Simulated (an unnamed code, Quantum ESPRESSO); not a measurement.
# Evanescent states of LiBr, rock salt type, lattice constant set to 5.51 Å, part 2 of 3

Aim: how fast states decay in the gap of LiBr, rock salt type, lattice constant set to 5.51 Å.

Quantum ESPRESSO 7.5; plane-wave DFT, PBE, GBRV ultrasoft pseudopotentials; cross-check by the unnamed code with PAW datasets.

So far. Step 2 (SCF with pw.x): The run needed 8 iterations to bring the estimated error under 1e-09 Ry.

The structure was built from a prototype and need not be the compound's stable phase.

## (3) Complex band structure

Level of this step: complex band structure by pwcond; plane-wave DFT, PBE, GBRV ultrasoft pseudopotentials (Quantum ESPRESSO).

ikind = 0 solves one period of the crystal for all kz, real and complex, at each energy and k across. ewind and epsproj trim the two-dimensional plane-wave basis; nz1 sets the subslabs.

File cbs.in:

```
&inputcond
  outdir = './out'
  prefixl = 'scf'
  band_file = 'cbs'
  ikind = 0
  ewind = 4.0
  epsproj = 1e-05
  nz1 = 7
  energy0 = 6.9
  denergy = -0.23
/
4
  0.00000000 0.00000000 1.00000000
  0.50000000 0.00000000 1.00000000
  0.50000000 0.50000000 1.00000000
  0.25000000 0.00000000 1.00000000
40
```

Started as:

```
$ OMP_NUM_THREADS=1 mpirun -n 2 pwcond.x -in cbs.in > cbs.out
```

What it wrote:

```text
[banner, memory and clock lines left out]
Program PWCOND v.7.5 starts

          URL

     ./out/scf.save/

     IMPORTANT: XC functional enforced from input :
     Exchange-correlation= PBE
                           (   1   4   3   4   0   0   0)
     Any further DFT definition will be discarded
     Please, verify this is what you really want

     Reading collected, re-writing distributed wavefunctions

===== INPUT FILE containing the left lead =====

     GEOMETRY:

     lattice parameter (alat)  =       7.3627  a.u.
     the volume                =     564.4447 (a.u.)^3
     the cross section         =      54.2089 (a.u.)^2
     l of the unit cell        =       1.4142 (alat)
     number of atoms/cell      =            4
     number of atomic types    =            2

     crystal axes: (cart. coord. in units of alat)
               a(1) = (  1.0000  0.0000  0.0000 )
               a(2) = (  0.0000  1.0000  0.0000 )
               a(3) = (  0.0000  0.0000  1.4142 )

   Cartesian axes

     site n.     atom                  positions (alat units)
          1        Li     tau(  1)=(  0.0000  0.0000  1.4142  )
          2        Br     tau(  2)=(  0.5000  0.5000  1.4142  )
          3        Li     tau(  3)=(  0.5000  0.5000  0.7071  )
          4        Br     tau(  4)=(  0.0000  0.0000  0.7071  )

     nr1s                      =           30
     nr2s                      =           30
     nr3s                      =           45
     nr1sx                     =           30
     nr2sx                     =           30
     nr3sx                     =           45
     nr1                       =           36
     nr2                       =           36
     nr3                       =           48
     nr1x                      =           36
     nr2x                      =           36
     nr3x                      =           48

 _______________________________
  Radii of nonlocal spheres:

     type       ibeta     ang. mom.          radius (alat units)
       Li         1         0                    0.2738
       Li         2         0                    0.2738
       Li         3         0                    0.2738
       Li         4         1                    0.2738
       Li         5         1                    0.2738
       Br         1         0                    0.2732
       Br         2         0                    0.2732
       Br         3         1                    0.2732
       Br         4         1                    0.2732
       Br         5         2                    0.2732
       Br         6         2                    0.2732
----- General information -----

----- Complex band structure calculation -----

     nrx                       =           30
     nry                       =           30
     nz1                       =            7

     energy0               =         6.9E+00
     denergy               =        -2.3E-01
     nenergy               =         40
     ecut2d                =         4.0E+01
     ewind                 =         4.0E+00
     epsproj               =         1.0E-05

     number of k_|| points=    4
                       cryst. coord.
        k(    1) = (   0.0000000   0.0000000), wk =   0.2500000
        k(    2) = (   0.5000000   0.0000000), wk =   0.2500000
        k(    3) = (   0.5000000   0.5000000), wk =   0.2500000
        k(    4) = (   0.2500000   0.0000000), wk =   0.2500000
----- Information about left lead -----

     nocros                   =           27
     noins                    =           27
     norb                     =           81
     norbf                    =           81
     nrz                      =           45

      iorb      type   ibeta   ang. mom.   m       position (alat)
        1        1       1        0        1   taunew(   1)=(  0.0000  0.0000  0.0000)
        2        1       2        0        1   taunew(   2)=(  0.0000  0.0000  0.0000)
        3        1       3        0        1   taunew(   3)=(  0.0000  0.0000  0.0000)
        4        1       4        1        1   taunew(   4)=(  0.0000  0.0000  0.0000)
        5        1       4        1        2   taunew(   5)=(  0.0000  0.0000  0.0000)
        6        1       4        1        3   taunew(   6)=(  0.0000  0.0000  0.0000)
        7        1       5        1        1   taunew(   7)=(  0.0000  0.0000  0.0000)
        8        1       5        1        2   taunew(   8)=(  0.0000  0.0000  0.0000)
        9        1       5        1        3   taunew(   9)=(  0.0000  0.0000  0.0000)
       10        2       1        0        1   taunew(  10)=(  0.5000  0.5000  0.0000)
       11        2       2        0        1   taunew(  11)=(  0.5000  0.5000  0.0000)
       12        2       3        1        1   taunew(  12)=(  0.5000  0.5000  0.0000)
       13        2       3        1        2   taunew(  13)=(  0.5000  0.5000  0.0000)
       14        2       3        1        3   taunew(  14)=(  0.5000  0.5000  0.0000)
       15        2       4        1        1   taunew(  15)=(  0.5000  0.5000  0.0000)
       16        2       4        1        2   taunew(  16)=(  0.5000  0.5000  0.0000)
       17        2       4        1        3   taunew(  17)=(  0.5000  0.5000  0.0000)
       18        2       5        2        1   taunew(  18)=(  0.5000  0.5000  0.0000)
       19        2       5        2        2   taunew(  19)=(  0.5000  0.5000  0.0000)
       20        2       5        2        3   taunew(  20)=(  0.5000  0.5000  0.0000)
       21        2       5        2        4   taunew(  21)=(  0.5000  0.5000  0.0000)
       22        2       5        2        5   taunew(  22)=(  0.5000  0.5000  0.0000)
       23        2       6        2        1   taunew(  23)=(  0.5000  0.5000  0.0000)
       24        2       6        2        2   taunew(  24)=(  0.5000  0.5000  0.0000)
       25        2       6        2        3   taunew(  25)=(  0.5000  0.5000  0.0000)
       26        2       6        2        4   taunew(  26)=(  0.5000  0.5000  0.0000)
       27        2       6        2        5   taunew(  27)=(  0.5000  0.5000  0.0000)
       28        1       1        0        1   taunew(  28)=(  0.5000  0.5000  0.7071)
       29        1       2        0        1   taunew(  29)=(  0.5000  0.5000  0.7071)
       30        1       3        0        1   taunew(  30)=(  0.5000  0.5000  0.7071)
       31        1       4        1        1   taunew(  31)=(  0.5000  0.5000  0.7071)
       32        1       4        1        2   taunew(  32)=(  0.5000  0.5000  0.7071)
       33        1       4        1        3   taunew(  33)=(  0.5000  0.5000  0.7071)
       34        1       5        1        1   taunew(  34)=(  0.5000  0.5000  0.7071)
       35        1       5        1        2   taunew(  35)=(  0.5000  0.5000  0.7071)
       36        1       5        1        3   taunew(  36)=(  0.5000  0.5000  0.7071)
       37        2       1        0        1   taunew(  37)=(  0.0000  0.0000  0.7071)
       38        2       2        0        1   taunew(  38)=(  0.0000  0.0000  0.7071)
       39        2       3        1        1   taunew(  39)=(  0.0000  0.0000  0.7071)
       40        2       3        1        2   taunew(  40)=(  0.0000  0.0000  0.7071)
       41        2       3        1        3   taunew(  41)=(  0.0000  0.0000  0.7071)
       42        2       4        1        1   taunew(  42)=(  0.0000  0.0000  0.7071)
       43        2       4        1        2   taunew(  43)=(  0.0000  0.0000  0.7071)
       44        2       4        1        3   taunew(  44)=(  0.0000  0.0000  0.7071)
       45        2       5        2        1   taunew(  45)=(  0.0000  0.0000  0.7071)
       46        2       5        2        2   taunew(  46)=(  0.0000  0.0000  0.7071)
       47        2       5        2        3   taunew(  47)=(  0.0000  0.0000  0.7071)
       48        2       5        2        4   taunew(  48)=(  0.0000  0.0000  0.7071)
       49        2       5        2        5   taunew(  49)=(  0.0000  0.0000  0.7071)
       50        2       6        2        1   taunew(  50)=(  0.0000  0.0000  0.7071)
       51        2       6        2        2   taunew(  51)=(  0.0000  0.0000  0.7071)
       52        2       6        2        3   taunew(  52)=(  0.0000  0.0000  0.7071)
       53        2       6        2        4   taunew(  53)=(  0.0000  0.0000  0.7071)
       54        2       6        2        5   taunew(  54)=(  0.0000  0.0000  0.7071)
       55        1       1        0        1   taunew(  55)=(  0.0000  0.0000  1.4142)
       56        1       2        0        1   taunew(  56)=(  0.0000  0.0000  1.4142)
       57        1       3        0        1   taunew(  57)=(  0.0000  0.0000  1.4142)
       58        1       4        1        1   taunew(  58)=(  0.0000  0.0000  1.4142)
       59        1       4        1        2   taunew(  59)=(  0.0000  0.0000  1.4142)
       60        1       4        1        3   taunew(  60)=(  0.0000  0.0000  1.4142)
       61        1       5        1        1   taunew(  61)=(  0.0000  0.0000  1.4142)
       62        1       5        1        2   taunew(  62)=(  0.0000  0.0000  1.4142)
       63        1       5        1        3   taunew(  63)=(  0.0000  0.0000  1.4142)
       64        2       1        0        1   taunew(  64)=(  0.5000  0.5000  1.4142)
       65        2       2        0        1   taunew(  65)=(  0.5000  0.5000  1.4142)
       66        2       3        1        1   taunew(  66)=(  0.5000  0.5000  1.4142)
       67        2       3        1        2   taunew(  67)=(  0.5000  0.5000  1.4142)
       68        2       3        1        3   taunew(  68)=(  0.5000  0.5000  1.4142)
       69        2       4        1        1   taunew(  69)=(  0.5000  0.5000  1.4142)
       70        2       4        1        2   taunew(  70)=(  0.5000  0.5000  1.4142)
       71        2       4        1        3   taunew(  71)=(  0.5000  0.5000  1.4142)
       72        2       5        2        1   taunew(  72)=(  0.5000  0.5000  1.4142)
       73        2       5        2        2   taunew(  73)=(  0.5000  0.5000  1.4142)
       74        2       5        2        3   taunew(  74)=(  0.5000  0.5000  1.4142)
       75        2       5        2        4   taunew(  75)=(  0.5000  0.5000  1.4142)
       76        2       5        2        5   taunew(  76)=(  0.5000  0.5000  1.4142)
       77        2       6        2        1   taunew(  77)=(  0.5000  0.5000  1.4142)
       78        2       6        2        2   taunew(  78)=(  0.5000  0.5000  1.4142)
       79        2       6        2        3   taunew(  79)=(  0.5000  0.5000  1.4142)
       80        2       6        2        4   taunew(  80)=(  0.5000  0.5000  1.4142)
       81        2       6        2        5   taunew(  81)=(  0.5000  0.5000  1.4142)
 ngper, shell number =          177          27
 ngper, n2d =          177         108
---  E-Ef =    6.9000000  k =    0.0000000   0.0000000
---  ie =          1  ik =          1
 Nchannels of the left tip =            2
 Right moving states:
   k1(2pi/a)   k2(2pi/a)   E-Ef (eV)
   0.3747560  -0.0000000   6.9000000
   0.4375743  -0.0000000   6.9000000
 Left moving states:
   k1(2pi/a)   k2(2pi/a)   E-Ef (eV)
  -0.3747560  -0.0000000   6.9000000
  -0.4375743  -0.0000000   6.9000000

---  E-Ef =    6.6700000  k =    0.0000000   0.0000000
---  ie =          2  ik =          1
 Nchannels of the left tip =            2
 Right moving states:
   k1(2pi/a)   k2(2pi/a)   E-Ef (eV)
   0.3000762  -0.0000000   6.6700000
   0.3998034  -0.0000000   6.6700000
 Left moving states:
   k1(2pi/a)   k2(2pi/a)   E-Ef (eV)
  -0.3000762  -0.0000000   6.6700000
  -0.3998034  -0.0000000   6.6700000
[... further energies and points left out ...]
---  E-Ef =   -1.8400000  k =    0.2500000   0.0000000
---  ie =         39  ik =          4
 Nchannels of the left tip =            1
 Right moving states:
   k1(2pi/a)   k2(2pi/a)   E-Ef (eV)
  -0.3129689   0.0000000  -1.8400000
 Left moving states:
   k1(2pi/a)   k2(2pi/a)   E-Ef (eV)
   0.3129689   0.0000000  -1.8400000

---  E-Ef =   -2.0700000  k =    0.2500000   0.0000000
---  ie =         40  ik =          4
 Nchannels of the left tip =            1
 Right moving states:
   k1(2pi/a)   k2(2pi/a)   E-Ef (eV)
  -0.4057328   0.0000000  -2.0700000
 Left moving states:
   k1(2pi/a)   k2(2pi/a)   E-Ef (eV)
   0.4057328   0.0000000  -2.0700000

Note: The following floating-point exceptions are signalling: IEEE_UNDERFLOW_FLAG
Note: The following floating-point exceptions are signalling: IEEE_UNDERFLOW_FLAG
```

Hardware: 2 MPI ranks of Arm Neoverse V1, shared host.

Read from the output:

| Property | Result |
| --- | --- |
| peak of the smallest κ at the zone centre | 0.367 Å⁻¹ |
| energy of the peak at the zone centre | 2.07 eV |
| peak of the smallest κ at (1/2, 0) | 0.385 Å⁻¹ |
| peak of the smallest κ at (1/2, 1/2) | 0.522 Å⁻¹ |
| peak of the smallest κ at (1/4, 0) | 0.438 Å⁻¹ |

K across = (0, 0) in the cell's reciprocal vectors; values within 0.0025 1/Å of each other count once, columns are sorted by size at each energy, a dash where no further value was kept. Im kz of the slowest decaying states against energy, zero at the highest filled level of the SCF mesh:

| energy (eV) | decay 1 (Å⁻¹) | decay 2 (Å⁻¹) | decay 3 (Å⁻¹) |
| --- | --- | --- | --- |
| -2.07 | 0.668 | 1.44 | 1.58 |
| -1.61 | 0.491 | 1.41 | 1.54 |
| -1.15 | 0.101 | 1.38 | 1.50 |
| -0.69 | 1.34 | 1.46 | 1.69 |
| -0.46 | 1.33 | 1.44 | 1.68 |
| 0.00 | 0.03 | 0.048 | 1.30 |
| 0.46 | 0.231 | 0.393 | 1.26 |
| 0.92 | 0.303 | 0.516 | 1.23 |
| 1.38 | 0.343 | 0.592 | 1.2 |
| 1.84 | 0.363 | 0.645 | 1.17 |
| 2.30 | 0.367 | 0.683 | 1.14 |
| 2.53 | 0.364 | 0.698 | 1.12 |
| 2.99 | 0.35 | 0.722 | 1.06 |
| 3.45 | 0.322 | 0.74 | 1.00 |
| 3.91 | 0.279 | 0.753 | 0.941 |
| 4.37 | 0.213 | 0.763 | 0.779 |
| 4.83 | 0.085 | 0.646 | 0.77 |
| 5.29 | 0.514 | 0.713 | 0.776 |
| 5.52 | 0.442 | 0.668 | 0.78 |
| 5.98 | 0.259 | 0.565 | 0.792 |
| 6.44 | 0.437 | 0.852 | 1.24 |
| 6.90 | 0.25 | 0.813 | 1.25 |

K across = (0, 0) in the cell's reciprocal vectors. Re kz of states that move upwards against energy, zero at the highest filled level of the SCF mesh:

| energy (eV) | channel 1 (Å⁻¹) | channel 2 (Å⁻¹) | channel 3 (Å⁻¹) |
| --- | --- | --- | --- |
| -2.07 | 0.433 | - | - |
| -1.84 | 0.501 | - | - |
| -1.61 | 0.564 | - | - |
| -1.38 | -0.516 | - | - |
| -1.15 | -0.455 | - | - |
| -0.92 | -0.394 | 0.349 | 0.349 |
| -0.69 | -0.330 | 0.521 | 0.521 |
| -0.46 | -0.470 | -0.470 | -0.260 |
| -0.23 | -0.312 | -0.312 | -0.177 |
| 0.00 | - | - | - |
| 0.46 | - | - | - |
| 0.69 | - | - | - |
| 0.92 | - | - | - |
| 1.15 | - | - | - |
| 1.38 | - | - | - |
| 1.61 | - | - | - |
| 1.84 | - | - | - |
| 2.07 | - | - | - |
| 2.30 | - | - | - |
| 2.53 | - | - | - |
| 2.76 | - | - | - |
| 2.99 | - | - | - |
| 3.22 | - | - | - |
| 3.45 | - | - | - |
| 3.68 | - | - | - |
| 3.91 | - | - | - |
| 4.14 | - | - | - |
| 4.37 | - | - | - |
| 4.83 | - | - | - |
| 5.06 | 0.118 | - | - |
| 5.29 | 0.191 | - | - |
| 5.52 | 0.246 | - | - |
| 5.75 | 0.294 | - | - |
| 5.98 | 0.337 | - | - |
| 6.21 | 0.377 | - | - |
| 6.44 | 0.236 | 0.416 | - |
| 6.67 | 0.342 | 0.456 | - |
| 6.90 | 0.427 | 0.499 | - |

K across = (1/2, 0) in the cell's reciprocal vectors; values within 0.0025 1/Å of each other count once, columns are sorted by size at each energy, a dash where no further value was kept. Im kz of the slowest decaying states against energy, zero at the highest filled level of the SCF mesh:

| energy (eV) | decay 1 (Å⁻¹) | decay 2 (Å⁻¹) | decay 3 (Å⁻¹) |
| --- | --- | --- | --- |
| -2.07 | 0.081 | 1.15 | 1.43 |
| -1.84 | 0.11 | 1.10 | 1.42 |
| -1.38 | 1.01 | 1.40 | 2.12 |
| -1.15 | 0.95 | 1.38 | 2.11 |
| -0.92 | 0.878 | 1.37 | 2.09 |
| -0.46 | 0.615 | 1.35 | 2.06 |
| -0.23 | 0.068 | 0.353 | 1.33 |
| 0.00 | 0.179 | 0.657 | 1.32 |
| 0.46 | 0.275 | 0.799 | 1.30 |
| 0.69 | 0.305 | 0.83 | 1.28 |
| 0.92 | 0.327 | 0.85 | 1.27 |
| 1.38 | 0.359 | 0.871 | 1.24 |
| 1.61 | 0.369 | 0.875 | 1.23 |
| 1.84 | 0.377 | 0.876 | 1.21 |
| 2.30 | 0.385 | 0.871 | 1.18 |
| 2.53 | 0.385 | 0.866 | 1.17 |
| 2.99 | 0.38 | 0.85 | 1.13 |
| 3.22 | 0.374 | 0.841 | 1.12 |
| 3.45 | 0.366 | 0.829 | 1.10 |
| 3.91 | 0.343 | 0.803 | 1.06 |
| 4.14 | 0.327 | 0.789 | 1.05 |
| 4.37 | 0.309 | 0.773 | 1.03 |
| 4.83 | 0.258 | 0.737 | 0.989 |
| 5.06 | 0.223 | 0.717 | 0.969 |
| 5.29 | 0.176 | 0.696 | 0.949 |
| 5.75 | 0.649 | 0.905 | 1.60 |
| 5.98 | 0.623 | 0.882 | 1.58 |
| 6.21 | 0.594 | 0.857 | 1.56 |
| 6.67 | 0.529 | 0.801 | 1.52 |
| 6.90 | 0.492 | 0.767 | 1.50 |

K across = (1/2, 1/2) in the cell's reciprocal vectors; values within 0.0025 1/Å of each other count once, columns are sorted by size at each energy, a dash where no further value was kept. Table of Im kz of the slowest decaying states by energy, zero at the highest filled level of the SCF mesh:

| energy (eV) | decay 1 (Å⁻¹) | decay 2 (Å⁻¹) | decay 3 (Å⁻¹) |
| --- | --- | --- | --- |
| -2.07 | 1.13 | 1.60 | 1.96 |
| -1.84 | 1.15 | 1.51 | 1.94 |
| -1.38 | 1.21 | 1.91 | - |
| -1.15 | 0.549 | 1.34 | 1.90 |
| -0.92 | 0.207 | 0.863 | 1.47 |
| -0.46 | 0.343 | 0.915 | 1.57 |
| -0.23 | 0.384 | 0.912 | 1.60 |
| 0.00 | 0.415 | 0.905 | 1.62 |
| 0.46 | 0.461 | 0.883 | 1.65 |
| 0.69 | 0.478 | 0.87 | 1.66 |
| 0.92 | 0.491 | 0.856 | 1.66 |
| 1.38 | 0.509 | 0.824 | 1.67 |
| 1.61 | 0.515 | 0.807 | 1.67 |
| 1.84 | 0.519 | 0.789 | 1.67 |
| 2.30 | 0.522 | 0.751 | 1.64 |
| 2.53 | 0.521 | 0.73 | 1.62 |
| 2.99 | 0.515 | 0.687 | 1.58 |
| 3.22 | 0.51 | 0.664 | 1.56 |
| 3.45 | 0.504 | 0.639 | 1.54 |
| 3.91 | 0.487 | 0.587 | 1.50 |
| 4.14 | 0.476 | 0.558 | 1.48 |
| 4.37 | 0.464 | 0.528 | 1.46 |
| 4.83 | 0.436 | 0.46 | 1.41 |
| 5.06 | 0.419 | 0.422 | 1.39 |
| 5.29 | 0.379 | 0.4 | 1.37 |
| 5.75 | 0.272 | 0.355 | 1.32 |
| 5.98 | 0.197 | 0.328 | 1.30 |
| 6.21 | 0.056 | 0.297 | 1.27 |
| 6.67 | 0.214 | 1.23 | 1.54 |
| 6.90 | 0.152 | 1.20 | 1.53 |

K across = (1/4, 0) in the cell's reciprocal vectors; values within 0.0025 1/Å of each other count once, columns are sorted by size at each energy, a dash where no further value was kept. Im kz of the slowest decaying states against energy, zero at the highest filled level of the SCF mesh:

| energy (eV) | decay 1 (Å⁻¹) | decay 2 (Å⁻¹) | decay 3 (Å⁻¹) |
| --- | --- | --- | --- |
| -2.07 | 0.151 | 0.796 | 1.44 |
| -1.61 | 0.651 | 1.42 | 1.50 |
| -1.15 | 0.428 | 1.39 | 1.46 |
| -0.69 | 0.123 | 1.37 | 1.41 |
| -0.46 | 0.064 | 1.35 | 1.38 |
| 0.00 | 0.083 | 0.15 | 1.33 |
| 0.46 | 0.287 | 0.482 | 1.27 |
| 0.92 | 0.354 | 0.64 | 1.21 |
| 1.38 | 0.395 | 0.757 | 1.13 |
| 1.84 | 0.42 | 0.903 | 0.99 |
| 2.30 | 0.433 | 0.942 | 1.19 |
| 2.53 | 0.437 | 0.938 | 1.17 |
| 2.99 | 0.436 | 0.924 | 1.14 |
| 3.45 | 0.428 | 0.905 | 1.11 |
| 3.91 | 0.411 | 0.882 | 1.07 |
| 4.37 | 0.384 | 0.855 | 1.05 |
| 4.83 | 0.345 | 0.824 | 0.955 |
| 5.29 | 0.286 | 0.756 | 0.79 |
| 5.52 | 0.243 | 0.673 | 0.771 |
| 5.98 | 0.505 | 0.729 | 1.07 |
| 6.44 | 0.226 | 0.28 | 0.683 |
| 6.90 | 0.071 | 0.275 | 0.631 |

(Part 2 of 3 ends here.)

[Logs are printed without paths, hosts, clocks, repeated set-up lines and the standing remarks that a program may print on its own settings, such as how far it seeks lower states.]

[Hosts, paths, dates, database ids (printed as entryN), source tags and the programs' standing remarks are cut or masked in the printed files.]

[Maps of the electrostatic potential energy from the unnamed code leave out the sawtooth potential of an applied field or a dipole correction, so their vacuum need not be flat; planar profiles and work functions include it.]
